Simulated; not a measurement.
W2NCl2 MXene bilayer (AB) in a perpendicular field. The cell holds 10 atoms: 4 Cl, 4 W and 2 N. Its edges and angles: a = 2.922 Å, b = 2.922 Å, c = 34.593 Å, α = 90.0°, β = 90.0°, γ = 120.0°. Regions: layer 1: W2NCl2 MXene, 5 atoms (2 Cl, 2 W and 1 N); layer 2: W2NCl2 MXene, 5 atoms (2 Cl, 2 W and 1 N). Vacuum lies along c. The calculation used plane-wave DFT, PBE-D4, built-in PAW (and 1 further level or step), with cutoff 420 eV, 18×18×1 k-mesh, smearing width 0.05 eV, 2 layers, stack W2NCl2 MXene bilayer (AB), PAW set soft 2 in one of its runs. The gap without field is none. The work function, upper face is 3.89 eV and the equivalent conductor thickness, atoms held is 18.5 Å. It took 9 runs, 15 min in all on 4 threads of Arm Neoverse V1, shared host (the runs of this entry). The induced dipole equals that of a perfect conductor 18.48 Å thick, while the outer atoms lie 16.59 Å apart. There is no gap over 0.03 eV, with or without the field. The program's warnings: xc potential rough in thin density. The first relaxation ran with spin and lost its moment, and the later runs have none; other magnetic states were not tried. Spin-orbit coupling is left out, which matters for the bands of elements this heavy. The MXene's terminations sit over the metal atoms of its far layer; the site over carbon or nitrogen, which some compounds prefer, was not run.

[Hosts, paths, dates, database ids (printed as entryN), source tags and the programs' standing remarks are cut or masked in the printed files.]

[Maps of the electrostatic potential energy from the program leave out the sawtooth potential of an applied field or a dipole correction, so their vacuum need not be flat; planar profiles and work functions include it.]
